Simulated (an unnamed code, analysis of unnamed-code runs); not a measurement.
# Calculated records

Some values are withheld and marked by numbers in brackets.

**Core levels around C_P in BP (F-43m)**

The cell holds 64 atoms: 32 B, 31 P and 1 C. Cell: a = 9.073 Å, b = 9.073 Å, c = 9.073 Å, α = 90.0°, β = 90.0°, γ = 90.0°. It derives from BP (space group F-43m). Nearest the centre at fractional (0.375, 0.375, 0.375): C8 at 0.00 Å, B57 at 1.72 Å, B19 at 1.72 Å, B12 at 1.72 Å, B34 at 1.72 Å, P31 at 3.15 Å, P21 at 3.15 Å, P14 at 3.15 Å.

```yaml
method: plane-wave PAW DFT, r2SCAN; single point of a charged defect supercell with a full core hole on one atom (and 1 further level or step)
program: the unnamed code and analysis of the unnamed code runs 0.2.0
settings_of_one_run: cutoff 500 eV, 1×1×1 k-mesh, smearing width 0.01 eV, host energy dense -458.344 eV/atom, host miss at planned k 0.108204 eV/atom, planned k 1x1x1 Gamma-centred, hole atom 23, distance 4.534 Å, cell from the host's, relaxed in a run of its own
cost: 7 runs, 2 min in all on 4 threads of Arm Neoverse V2, shared host (the runs of this entry)
notes: One k-point samples the zone, so gaps and level spacings can miss the band edges. The program’s warnings: structure snapped to symmetry. What this leaves open: sampling at the zone centre alone can move energies of charged and open-shell states by tenths of an eV or more in cells of this size; r2SCAN makes the gap too small and tends to spread out bound carriers.
shift_of_p_2p_on_p31_3p2_a_from_the_centre: [1]
shift_of_b_1s_on_b28_3p8_a_from_the_centre: -0.14 eV
shift_of_p_2p_on_p24_4p5_a_from_the_centre: -0.10 eV
shift_of_b_1s_on_b57_1p7_a_from_the_centre: +0.05 eV
```

Fill in the bracketed values.

[1] shift of P 2p on P31, 3.2 Å from the centre (B32P31C (C_P)): -0.24 eV. The largest shift is -0.24 eV, on P31: the images of the charged defect can move it by tenths of an eV, so its size isn't settled.

[Logs are printed without paths, hosts, clocks, repeated set-up lines and the standing remarks that a program may print on its own settings, such as how far it seeks lower states.]

[Hosts, paths, dates, database ids (printed as entryN), source tags and the programs' standing remarks are cut or masked in the printed files.]
